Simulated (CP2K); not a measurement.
Consider 2-formylthiazole at its PBE geometry (Å).

```xyz
10

O    -2.6623   -1.1471   -0.8115
C    -1.9343   -0.8899    0.1433
C    -0.6074   -0.2723    0.0203
N     0.1743    0.0052    1.0523
C     1.3419    0.5644    0.6262
C     1.4595    0.7194   -0.7435
S     0.0613    0.1456   -1.5353
H    -2.2273   -1.1129    1.1941
H     2.0989    0.8527    1.3529
H     2.2954    1.1349   -1.2988
```

Method: CP2K XAS_TDP, all-electron GAPW, PBEh(45%), aug-cc-pVDZ, TDA, ZORA, spin–orbit coupling.

Q: Where do the S L₂,₃-edge lines lie, and how strong are they?

Leading lines: S7 166.10 eV. The leading line of an atom is its first one with 35 % of the strongest within 2.5 eV of its lowest line over the strength cut. 

The first six lines of each atom computed with a strength over 0.0003:

```tsv
atom	energy (eV)	states	strength, one atom
S7 (bonded to 2 C)	164.61	2	0.0004
	164.69	2	0.0019
	165.02	1	0.0019
	165.76	2	0.0017
	166.10	1	0.0037
	166.83	2	0.0011
```

Lines are vertical, at one geometry, with no vibrational structure. Without a correction of the core level, line positions, and the gaps between valence and Rydberg lines, follow the share of exact exchange. Rydberg lines, and the discretised continuum above threshold, depend on the basis and the box.

Run time: 91 s on 2 threads of Arm Neoverse V1, shared host (CP2K, core-level spectrum, PBEh(45%), all-electron, C4H3NOS, 10 atoms, basis aug-cc-pVDZ).

[Banner, clock and machine lines of the logs are left out without a mark of their own.]

[Logs are printed without paths, hosts, clocks, repeated set-up lines and the standing remarks that a program may print on its own settings, such as how far it seeks lower states.]

[Hosts, paths, dates, database ids (printed as entryN), source tags and the programs' standing remarks are cut or masked in the printed files.]
